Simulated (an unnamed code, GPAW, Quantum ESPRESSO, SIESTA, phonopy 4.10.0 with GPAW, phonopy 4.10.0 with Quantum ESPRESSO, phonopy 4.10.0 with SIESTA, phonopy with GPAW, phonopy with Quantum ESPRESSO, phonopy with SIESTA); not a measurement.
**KTaS3 (Pm-3m): frozen phonons in the unit cell**

Wanted: relaxed cell and Γ modes of KTaS3 (Pm-3m), from more than one program.

Calculated with Quantum ESPRESSO 7.5; DFT LDA, scalar-relativistic, plane waves, JTH PAW pseudopotentials (first level).

The structure was built from a prototype and need not be the compound's stable phase.

## Step 1: The structure

The structure is cubic, space group Pm-3m (No. 221). The conventional cell has a = 4.861 Å, b = 4.861 Å, c = 4.861 Å, α = 90.00°, β = 90.00°, γ = 90.00°. Nearest to K lie 12 S at 3.44 Å. Ta has 6 S at 2.43 Å nearest. S has 2 Ta at 2.43 Å and 4 K at 3.44 Å nearest. Farther neighbours and most contacts between anions are not listed.

## Step 2: A probe with smearing

A cheap run with smearing and empty bands tells whether the crystal has a gap, which sets the smearing width and the k meshes later on.

This step: DFT LDA, scalar-relativistic, plane waves, PAW; PAW set soft_1 (unnamed code).

Contents of input.yaml:

```yaml
crystal:
  lattice:
    - [4.8608, 0.0, 0.0]
    - [0.0, 4.8608, 0.0]
    - [0.0, 0.0, 4.8608]
  atoms:
    - { symbol: K, position: [0.0, 0.0, 0.0] }
    - { symbol: Ta, position: [0.5, 0.5, 0.5] }
    - { symbol: S, position: [0.5, 0.5, 0.0] }
    - { symbol: S, position: [0.5, 0.0, 0.5] }
    - { symbol: S, position: [0.0, 0.5, 0.5] }
kpoints:
  mp_grid: { grid: [4, 4, 4] }
hamiltonian:
  xc: lda
  pseudopotentials: { kind: paw, paw: { folder: soft_1 }, xc_functional: pbe }
scf:
  occupations: { method: gaussian, width: 0.1 }
output:
  forces: true
  stress: true
  eigenvalues: true
```

Command:

```
$ dft run input.yaml --threads 2 --pin off --max-ram 5120MiB --backend cpu --events-out ev --progress --plain --runs-dir out
```

Then come: relaxing the cell, Quantum ESPRESSO LDA; forces on displaced atoms, Quantum ESPRESSO LDA (own cell); from forces to phonons, Quantum ESPRESSO LDA (own cell); the level's own cell, GPAW LDA; forces on displaced atoms, GPAW LDA (own cell); force constants by phonopy, GPAW LDA (own cell); the two compared: Quantum ESPRESSO LDA JTH PAW 40 (own cell) and GPAW LDA 500 (own cell); forces on displaced atoms, SIESTA LDA SZP; force constants by phonopy, SIESTA LDA SZP; side by side: Quantum ESPRESSO LDA JTH PAW 40 (own cell) and SIESTA LDA SZP; the ladder. Settings of the main run: X LDA, P JTH PAW, cutoff 40 Ry, smearing width 0.00735 Ry, 8×8×8 k-mesh, own relaxed cell on, 1×1×1 supercell, displacement 0.01 Å, n displaced cells 3.

Q: Predict the highest and lowest optical mode, Quantum ESPRESSO LDA JTH PAW 40 (own cell); and highest optical zone-centre mode (first level).

With Quantum ESPRESSO LDA the optical modes of KTaS3 at the zone centre run from 71 to 360 cm⁻¹, so it is stable at Γ. In the first level's cell, SIESTA LDA SZP misses Quantum ESPRESSO LDA JTH PAW 40 by 5.2 % of its highest frequency (root mean square). Each in its own relaxed cell, GPAW LDA 500 misses Quantum ESPRESSO LDA JTH PAW 40 by 0.70 % of its highest frequency (root mean square).

| Quantity | Value |
| --- | --- |
| highest and lowest optical mode, Quantum ESPRESSO LDA JTH PAW 40 (own cell) | 360 and 71 cm⁻¹ |
| highest and lowest optical mode, GPAW LDA 500 (own cell) | 357 and 68 cm⁻¹ |
| highest and lowest optical mode, SIESTA LDA SZP | 391 and 65 cm⁻¹ |
| highest optical zone-centre mode (no LO-TO term) (first level) | 360.1 cm⁻¹ |

GPAW LDA 500 (own cell) and SIESTA LDA SZP stand 5.7 % apart by the same measure. Where modes are paired by rank, a crossing of modes can hide larger changes than these shares show. No row of the table has an imaginary mode at the zone centre; other wavevectors were not solved. These are harmonic frequencies at zero temperature: anharmonic shifts and linewidths and thermal expansion are left out. Spin-orbit coupling is left out, which can matter for the heavy elements here. In a metal the frequencies hang on the k mesh and the smearing, most of all near Kohn anomalies. The unnamed code's run uses PAW files made for PBE under another functional. The structure is a hypothetical one, built on a prototype. The electrons are smeared by 0.1 eV in the forces, which acts like an electron temperature; in a metal or semimetal, modes can move by several per cent with it and with the k mesh.

Measured cost of this study's runs, whether or not they are used above (LDA, KTaS3, 5 atoms), on shared hosts:

| program | run | k-mesh | cutoff | basis | supercell | hardware | wall time |
| --- | --- | --- | --- | --- | --- | --- | --- |
| unnamed code | SCF | 4×4×4 | 420 eV | – | – | 2 threads of Arm Neoverse V2 | 1.5 s |

[Host names and launcher messages were left out of these logs when they were recorded.]

[Logs are printed without paths, hosts, clocks, repeated set-up lines and the standing remarks that a program may print on its own settings, such as how far it seeks lower states.]

[Hosts, paths, dates, database ids (printed as entryN), source tags and the programs' standing remarks are cut or masked in the printed files.]
